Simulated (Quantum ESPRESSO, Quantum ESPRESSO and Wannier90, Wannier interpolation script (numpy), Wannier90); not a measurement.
# Spin Hall response of honeycomb InAs sheet capped with I on both sides

How well does honeycomb InAs sheet capped with I on both sides turn a charge current into a spin current?

Calculated with Quantum ESPRESSO and Wannier90; PBE, plane waves, spinors with spin–orbit coupling; Wannier interpolation.

### Step 1. The starting structure

The cell holds 4 atoms: 1 In, 1 As and 2 I. Its edges and angles: a = 4.620 Å, b = 4.620 Å, c = 18.990 Å, α = 90.0°, β = 90.0°, γ = 120.0°. own sheet built from covalent radii, 13 A of vacuum; start for a relaxation. Vacuum lies along c.

 

### Step 2. Coarse relaxation

The built sheet is only a guess, so atoms and in-plane cell are relaxed first, cheaply: no spin–orbit coupling and a coarse mesh. The height of the cell is held.

relax.in reads:

```
&control
  calculation = 'vc-relax', prefix = 'w', outdir = './tmp', pseudo_dir = './pseudo', forc_conv_thr = 2e-03, etot_conv_thr = 1e-5, nstep = 45
/
&system
  ibrav = 0, nat = 4, ntyp = 3
  ecutwfc = 76
  occupations = 'smearing', smearing = 'fd', degauss = 0.003675
/
&electrons
  conv_thr = 1e-09, mixing_beta = 0.4, electron_maxstep = 100
/
&ions
/
&cell
  cell_dofree = '2Dxy', press_conv_thr = 2.0
/
CELL_PARAMETERS angstrom
 4.6195590000 0.0000000000 0.0000000000
 -2.3097790000 4.0006550000 0.0000000000
 0.0000000000 0.0000000000 18.9900000000
ATOMIC_SPECIES
 In 1.0 In.upf
 As 1.0 As.upf
 I 1.0 I.upf
ATOMIC_POSITIONS crystal
 In 0.3333333300 0.6666666700 0.5127698800
 As 0.6666666700 0.3333333300 0.4811743000
 I 0.3333333300 0.6666666700 0.6607425000
 I 0.6666666700 0.3333333300 0.3453133200
K_POINTS automatic
 4 4 1 0 0 0
```

Started as:

```
> OMP_NUM_THREADS=1 mpirun -n 4 pw.x -nk 4 -in relax.in > relax.out
```

Log:

```text
[excerpt: banner, timings and solver notes left out]
Program PWSCF v.7.5 starts
     bravais-lattice index     =            0
     lattice parameter (alat)  =       8.7297  a.u.
     unit-cell volume          =    2368.3898 (a.u.)^3
     number of atoms/cell      =            4
     number of atomic types    =            3
     number of electrons       =        42.00
     number of Kohn-Sham states=           25
[...]
Called by electrons:
     Called by c_bands:
     Called by *egterg:
     Called by h_psi:
                                        0.00s GPU  (     523 calls)
     General routines
     Parallel routines
=------------------------------------------------------------------------------=
   JOB DONE.
=------------------------------------------------------------------------------=
=------------------------------------------------------------------------------=
   JOB DONE.
=------------------------------------------------------------------------------=
[key lines of the parts left out:]
!    total energy              =    -396.84653177 Ry
the Fermi energy is    -1.2665 ev
convergence has been achieved in  14 iterations
```

It took 3.5 min on 4 MPI ranks of Arm Neoverse V1, shared host; 14 min of CPU time.

Over 11 geometries the lattice constant goes from 4.620 to 4.582 Å and the thickness between the outer atoms from 5.99 to 6.05 Å; the total force ends at 0.029 eV/Å.

### Step 3. Relaxation

A finer mesh and a tighter force limit carry the relaxation on; a new start also renews the basis for the changed cell.

relax.in reads:

```
&control
  calculation = 'vc-relax', prefix = 'w', outdir = './tmp', pseudo_dir = './pseudo', forc_conv_thr = 4e-04, etot_conv_thr = 1e-5, nstep = 45
/
&system
  ibrav = 0, nat = 4, ntyp = 3
  ecutwfc = 76
  occupations = 'smearing', smearing = 'fd', degauss = 0.003675
/
&electrons
  conv_thr = 1e-09, mixing_beta = 0.4, electron_maxstep = 100
/
&ions
/
&cell
  cell_dofree = '2Dxy', press_conv_thr = 0.5
/
CELL_PARAMETERS angstrom
 4.5816698002 0.0000000000 0.0000000000
 -2.2908349001 3.9678424388 0.0000000000
 0.0000000000 0.0000000000 18.9900000000
ATOMIC_SPECIES
 In 1.0 In.upf
 As 1.0 As.upf
 I 1.0 I.upf
ATOMIC_POSITIONS crystal
 In 0.3333333333 0.6666666667 0.5178478646
 As 0.6666666667 0.3333333333 0.4783550246
 I 0.3333333333 0.6666666667 0.6611375332
 I 0.6666666667 0.3333333333 0.3426595776
K_POINTS automatic
 6 6 1 0 0 0
```

Log:

```text
[excerpt: banner, timings and solver notes left out]
[banner, memory and clock lines left out]
     bravais-lattice index     =            0
     lattice parameter (alat)  =       8.6581  a.u.
     unit-cell volume          =    2329.6988 (a.u.)^3
     number of atoms/cell      =            4
     number of atomic types    =            3
     number of electrons       =        42.00
     number of Kohn-Sham states=           25
[...]
total   stress  (Ry/bohr**3)                   (kbar)     P=       -0.67
  -0.00000280  -0.00000000   0.00000000           -0.41       -0.00        0.00
   0.00000000  -0.00000280   0.00000000            0.00       -0.41        0.00
  -0.00000000  -0.00000000  -0.00000797           -0.00       -0.00       -1.17
     XML data file, charge density, pseudopotentials, collected wavefunctions
                                        0.00s GPU  (    1164 calls)
                                        0.00s GPU  (    1164 calls)
[key lines of the parts left out:]
!    total energy              =    -396.84951521 Ry
the Fermi energy is    -1.1363 ev
convergence has been achieved in  14 iterations
```

Wall time 7 min (4 MPI ranks); 28 min of CPU time.

Over 14 geometries the lattice constant goes from 4.582 to 4.544 Å and the thickness between the outer atoms from 6.05 to 6.06 Å; the total force ends at 0.010 eV/Å.

### Step 4. The state with spin–orbit coupling

Without spin–orbit coupling the spin Hall conductivity of a non-magnetic crystal vanishes, so the run uses two-component states. It also sets the energy scale for the windows of the Wannier step.

scf.in reads:

```
&control
  calculation = 'scf', prefix = 'w', outdir = './tmp', pseudo_dir = './pseudo'
/
&system
  ibrav = 0, nat = 4, ntyp = 3
  ecutwfc = 71
  occupations = 'smearing', smearing = 'fd', degauss = 0.003675
  nbnd = 55
  noncolin = .true., lspinorb = .true.
/
&electrons
  conv_thr = 1e-09, mixing_beta = 0.4, mixing_mode = 'plain', electron_maxstep = 100
/
CELL_PARAMETERS angstrom
 4.54361391 0.00000000 0.00000000
 -2.27180696 3.93488507 0.00000000
 0.00000000 0.00000000 18.99000000
ATOMIC_SPECIES
 In 1.0 In.upf
 As 1.0 As.upf
 I 1.0 I.upf
ATOMIC_POSITIONS crystal
 In 0.33333333 0.66666667 0.51868568
 As 0.66666667 0.33333333 0.47776064
 I 0.33333333 0.66666667 0.66141908
 I 0.66666667 0.33333333 0.34213459
K_POINTS automatic
 5 5 1 0 0 0
```

Started as:

```
> OMP_NUM_THREADS=1 mpirun -n 4 pw.x -nk 4 -in scf.in > scf.out
```

Log:

```text
[excerpt: banner, timings and solver notes left out]
[banner, memory and clock lines left out]
     bravais-lattice index     =            0
     lattice parameter (alat)  =       8.5862  a.u.
     unit-cell volume          =    2291.1580 (a.u.)^3
     number of atoms/cell      =            4
     number of atomic types    =            3
     number of electrons       =        42.00
     number of Kohn-Sham states=           55
     kinetic-energy cutoff     =      71.0000  Ry
     charge density cutoff     =     284.0000  Ry
     scf convergence threshold =      1.0E-09
     mixing beta               =       0.4000
     number of iterations used =            8  plain     mixing
     Exchange-correlation= PBE
                           (   1   4   3   4   0   0   0)
     Non magnetic calculation with spin-orbit
     celldm(1)=   8.586186  celldm(2)=   0.000000  celldm(3)=   0.000000
     celldm(4)=   0.000000  celldm(5)=   0.000000  celldm(6)=   0.000000
     crystal axes: (cart. coord. in units of alat)
               a(1) = (   1.000000   0.000000   0.000000 )
               a(2) = (  -0.500000   0.866025   0.000000 )
               a(3) = (   0.000000   0.000000   4.179492 )
     reciprocal axes: (cart. coord. in units 2 pi/alat)
               b(1) = (  1.000000  0.577350 -0.000000 )
               b(2) = (  0.000000  1.154701  0.000000 )
               b(3) = (  0.000000 -0.000000  0.239264 )
     PseudoPot. # 1 for In read from file:
     ./pseudo/In.upf
     Pseudo is Norm-conserving + core correction, Zval = 13.0
     Generated using ONCVPSP code by D. R. Hamann
     PseudoPot. # 2 for As read from file:
     ./pseudo/As.upf
     Pseudo is Norm-conserving + core correction, Zval = 15.0
     Generated using ONCVPSP code by D. R. Hamann
     PseudoPot. # 3 for I  read from file:
     ./pseudo/I.upf
     Pseudo is Norm-conserving + core correction, Zval =  7.0
     Generated using ONCVPSP code by D. R. Hamann
     atomic species   valence    mass     pseudopotential
     In               13.00     1.00000     In( 1.00)
     As               15.00     1.00000     As( 1.00)
     I                 7.00     1.00000     I ( 1.00)
      6 Sym. Ops. (no inversion) found
   Cartesian axes
     site n.     atom                  positions (alat units)
         1        In     tau(   1) = (  -0.0000000   0.5773503   2.1678429  )
[... cut ...]
    -1.1322  -1.1322  -0.8716  -0.8716   0.4921   0.4921   2.7942   2.7942
     3.0695   3.0695   3.3075   3.3076   3.5909   3.5909   4.3608
          k = 0.0000 0.2309 0.0000 ( 23194 PWs)   bands (ev):
   -37.3383 -37.3383 -37.2181 -37.2181 -36.6190 -36.6190 -36.5595 -36.5595
   -36.4600 -36.4600 -16.0088 -15.9901 -15.9715 -15.9697 -15.2172 -15.1733
   -15.1386 -15.1223 -15.0874 -15.0855 -13.9349 -13.9311 -12.6195 -12.6194
   -11.3703 -11.3674  -5.8830  -5.8718  -4.3903  -4.2470  -3.6539  -3.4404
    -3.1244  -3.0851  -2.4785  -2.3530  -2.2314  -1.9798  -1.6608  -1.6572
    -1.2365  -1.2024   0.0685   0.1412   0.7647   0.8187   2.6489   2.6712
     3.5101   3.5152   3.7544   3.7636   4.1251   4.1956   4.6657
          k = 0.0000 0.4619 0.0000 ( 23126 PWs)   bands (ev):
   -37.3380 -37.3380 -37.2177 -37.2177 -36.6187 -36.6187 -36.5594 -36.5594
   -36.4594 -36.4594 -16.0082 -15.9950 -15.9735 -15.9701 -15.2174 -15.1907
   -15.1372 -15.1274 -15.0892 -15.0868 -13.7835 -13.7820 -12.4885 -12.4885
   -11.0775 -11.0763  -6.4698  -6.4687  -4.8494  -4.7906  -3.9065  -3.7977
    -3.4617  -3.4455  -2.9672  -2.9263  -2.7004  -2.5921  -1.9876  -1.9861
    -1.4556  -1.4462   0.2206   0.2415   0.9950   1.0099   2.6145   2.6181
     4.4597   4.4906   4.8124   4.8143   4.8765   4.9146   5.2095
          k = 0.2000 0.3464 0.0000 ( 23159 PWs)   bands (ev):
   -37.3381 -37.3381 -37.2180 -37.2180 -36.6187 -36.6187 -36.5595 -36.5595
   -36.4599 -36.4599 -16.0141 -15.9882 -15.9811 -15.9605 -15.2329 -15.1695
   -15.1410 -15.1237 -15.0940 -15.0854 -13.8144 -13.8090 -12.5147 -12.5144
   -11.1430 -11.1393  -6.2632  -6.2405  -4.7656  -4.6741  -3.9859  -3.8236
    -3.6571  -3.4404  -2.8050  -2.7585  -2.5837  -2.4652  -2.0743  -1.9624
    -1.6642  -1.5911   0.5541   0.6346   1.4282   1.5420   2.7622   2.9186
     3.2677   3.2999   4.3883   4.4435   4.7977   4.8601   5.2850
          k = 0.2000 0.5774 0.0000 ( 23104 PWs)   bands (ev):
   -37.3379 -37.3379 -37.2177 -37.2176 -36.6185 -36.6185 -36.5594 -36.5594
   -36.4594 -36.4594 -16.0157 -15.9951 -15.9811 -15.9542 -15.2424 -15.1717
   -15.1356 -15.1293 -15.0944 -15.0844 -13.7405 -13.7339 -12.4484 -12.4482
   -10.9690 -10.9648  -6.6281  -6.5887  -4.7970  -4.7801  -4.2975  -4.1666
    -3.8119  -3.5897  -2.9904  -2.9615  -2.7757  -2.5808  -2.3158  -2.2268
    -1.8986  -1.8318   0.6856   0.7486   1.6561   1.7490   2.8480   2.9056
     3.9516   4.0137   4.7049   4.8066   5.5202   5.5330   5.6930
     the Fermi energy is    -0.9809 ev
!    total energy              =    -396.76935660 Ry
     estimated scf accuracy    <          6.2E-10 Ry
     smearing contrib. (-TS)   =      -0.00024413 Ry
     internal energy E=F+TS    =    -396.76911247 Ry
     The total energy is F=E-TS. E is the sum of the following terms:
     one-electron contribution =   -1151.97984409 Ry
     hartree contribution      =     585.93896620 Ry
     xc contribution           =    -103.33489769 Ry
     ewald contribution        =     272.60666311 Ry
     convergence has been achieved in  11 iterations
     XML data file, charge density, pseudopotentials, collected wavefunctions
                                        0.00s GPU  (     136 calls)
                                        0.00s GPU  (     136 calls)
```

The job ended after 2.4 min (4 MPI ranks; 9.5 min of CPU time).

Read from the output:

- Fermi energy: -0.9809 eV

The run, held to time reversal, converged; its Fermi energy lies at -0.98 eV on this program's zero.

### Step 5. States along a path

A path that lies mostly off the mesh serves as the test of the interpolation.

bands.in reads:

```
&control
  calculation = 'bands', prefix = 'w', outdir = './tmp', pseudo_dir = './pseudo', verbosity = 'low'
/
&system
  ibrav = 0, nat = 4, ntyp = 3
  ecutwfc = 71
  occupations = 'smearing', smearing = 'fd', degauss = 0.003675
  nbnd = 55
  noncolin = .true., lspinorb = .true.
/
&electrons
  conv_thr = 1e-09, mixing_beta = 0.4, mixing_mode = 'plain', electron_maxstep = 100, diago_full_acc = .true.
/
CELL_PARAMETERS angstrom
 4.54361391 0.00000000 0.00000000
 -2.27180696 3.93488507 0.00000000
 0.00000000 0.00000000 18.99000000
ATOMIC_SPECIES
 In 1.0 In.upf
 As 1.0 As.upf
 I 1.0 I.upf
ATOMIC_POSITIONS crystal
 In 0.33333333 0.66666667 0.51868568
 As 0.66666667 0.33333333 0.47776064
 I 0.33333333 0.66666667 0.66141908
 I 0.66666667 0.33333333 0.34213459
K_POINTS crystal_b
4
 0.00000000 0.00000000 0.00000000 10
 0.50000000 -0.00000000 0.00000000 10
 0.33333333 0.33333333 0.00000000 10
 0.00000000 0.00000000 0.00000000 10
```

Started as:

```
> OMP_NUM_THREADS=1 mpirun -n 4 pw.x -nk 4 -in bands.in > bands.out
```

Log:

```text
[excerpt: banner, timings and solver notes left out]
[banner, memory and clock lines left out]
     bravais-lattice index     =            0
     lattice parameter (alat)  =       8.5862  a.u.
     unit-cell volume          =    2291.1580 (a.u.)^3
     number of atoms/cell      =            4
     number of atomic types    =            3
     number of electrons       =        42.00
     number of Kohn-Sham states=           55
     kinetic-energy cutoff     =      71.0000  Ry
     charge density cutoff     =     284.0000  Ry
     Exchange-correlation= PBE
[...]
-37.3382 -37.3382 -37.2182 -37.2182 -36.6189 -36.6189 -36.5596 -36.5596
   -36.4602 -36.4602 -15.9978 -15.9978 -15.9710 -15.9710 -15.1924 -15.1924
   -15.1280 -15.1280 -15.0807 -15.0807 -14.0266 -14.0266 -12.6970 -12.6970
   -11.5117 -11.5117  -5.7936  -5.7936  -3.8025  -3.8025  -3.0696  -3.0696
    -2.6626  -2.6626  -2.0665  -2.0665  -1.4316  -1.4316  -1.3354  -1.3354
    -1.1321  -1.1321  -0.8716  -0.8716   0.4921   0.4921   2.7942   2.7942
     3.0695   3.0695   3.3076   3.3076   3.5908   3.5908   4.3604
     XML data file, pseudopotentials, collected wavefunctions
                                        0.00s GPU  (     843 calls)
                                        0.00s GPU  (     843 calls)
```

It took 11 min on 4 MPI ranks.

### Step 6. Non-self-consistent run

This interface needs every point of a uniform mesh, without symmetry, and many empty states for the outer window.

nscf.in reads:

```
&control
  calculation = 'nscf', prefix = 'w', outdir = './tmp', pseudo_dir = './pseudo', verbosity = 'low'
/
&system
  ibrav = 0, nat = 4, ntyp = 3
  ecutwfc = 71
  occupations = 'smearing', smearing = 'fd', degauss = 0.003675
  nbnd = 127
  noncolin = .true., lspinorb = .true.
  nosym = .true., noinv = .true.
/
&electrons
  conv_thr = 1e-09, mixing_beta = 0.4, mixing_mode = 'plain', electron_maxstep = 100, diago_full_acc = .true.
/
CELL_PARAMETERS angstrom
 4.54361391 0.00000000 0.00000000
 -2.27180696 3.93488507 0.00000000
 0.00000000 0.00000000 18.99000000
ATOMIC_SPECIES
 In 1.0 In.upf
 As 1.0 As.upf
 I 1.0 I.upf
ATOMIC_POSITIONS crystal
 In 0.33333333 0.66666667 0.51868568
 As 0.66666667 0.33333333 0.47776064
 I 0.33333333 0.66666667 0.66141908
 I 0.66666667 0.33333333 0.34213459
K_POINTS crystal
16
 0.0000000000 0.0000000000 0.0000000000 0.06250000
 0.0000000000 0.2500000000 0.0000000000 0.06250000
 0.0000000000 0.5000000000 0.0000000000 0.06250000
 ... (the rest of the uniform mesh)
```

Started as:

```
> OMP_NUM_THREADS=1 mpirun -n 4 pw.x -nk 4 -in nscf.in > nscf.out
```

Log:

```text
[excerpt: banner, timings and solver notes left out]
[banner, memory and clock lines left out]
     bravais-lattice index     =            0
     lattice parameter (alat)  =       8.5862  a.u.
     unit-cell volume          =    2291.1580 (a.u.)^3
     number of atoms/cell      =            4
     number of atomic types    =            3
     number of electrons       =        42.00
     number of Kohn-Sham states=          127
     kinetic-energy cutoff     =      71.0000  Ry
     charge density cutoff     =     284.0000  Ry
[...]
10.3066  10.3232  10.5815  10.6117  10.8837  10.9030  11.3994  11.4075
    11.5253  11.5594  11.6631  11.6827  11.8546  11.8647  12.2289  12.2708
    12.3916  12.4351  12.6988  12.7381  12.9082  12.9264  13.2902  13.3156
    13.5605  13.5644  13.6292  13.6399  13.8382  13.8701  14.1084  14.1586
    14.3072  14.3250  14.6375  14.6388  14.9221  14.9338  15.3504
     the Fermi energy is    -0.9949 ev
     (compare with:    -0.9809 eV, computed in scf)
     XML data file, pseudopotentials, collected wavefunctions
                                        0.00s GPU  (     461 calls)
                                        0.00s GPU  (     461 calls)
```

Elapsed: 24 min, on 4 MPI ranks; 1.6 h of CPU time.

### Step 7. Overlaps, projections and spin matrices

Overlaps between neighbouring points give spreads and the position operator; the spin matrices serve the spin current.

pw2wan.in reads:

```
&inputpp
  outdir = './tmp', prefix = 'w', seedname = 'w'
  write_mmn = .true., write_amn = .true., write_spn = .true., spn_formatted = .true.
/
```

Started as:

```
> OMP_NUM_THREADS=1 mpirun -n 4 pw2wannier90.x -in pw2wan.in > pw2wannier90.out
```

Log:

```text
[excerpt: banner, timings and solver notes left out]
[banner, memory and clock lines left out]
     Reading nscf_save data
     ./tmp/w.save/
     IMPORTANT: XC functional enforced from input :
     Exchange-correlation= PBE
                           (   1   4   3   4   0   0   0)
     Any further DFT definition will be discarded
     Please, verify this is what you really want
     Reading collected, re-writing distributed wavefunctions
      Spin CASE ( non-collinear )
  Wannier mode is: standalone
  -----------------
  *** Reading nnkp
  -----------------
[...]
-0.000005    0.577353    2.167861  1  1  1    1.000000
[... cut ...]
  *** Compute  A projections
  Number of local k points =       16
  AMN calculated
  ---------------
  *** Compute  M
  ---------------
  Number of local k points =       16
  MMN calculated
  ------------------
  *** Compute  Spin
  ------------------
  Number of local k points =       16
  SPIN calculated
  *** Orbital terms are not computed
  *** SHC terms are not computed
  ----------------
  *** Write bands
  ----------------
  *** Plot info is not printed
  *** Parity info is not printed
  ------------
  *** Stop pp
  ------------
     Internal routines:
     Internal routines:
```

Wall time 79 s (4 MPI ranks); 5.3 min of CPU time.

(Part 1 of 3 ends here.)

[Logs and program files are shortened in this print: banners, set-up blocks, solver, clock and traceback lines can be left out without a mark of their own.]

[Logs are printed without paths, hosts, clocks, repeated set-up lines and the standing remarks that a program may print on its own settings, such as how far it seeks lower states.]

[Hosts, paths, dates, database ids (printed as entryN), source tags and the programs' standing remarks are cut or masked in the printed files.]

[Where a cell is said to come from a database of computed structures, the database is the Materials Project.]

[Lattice constants of own cells that a recipe calls measured were typed without a cited source.]
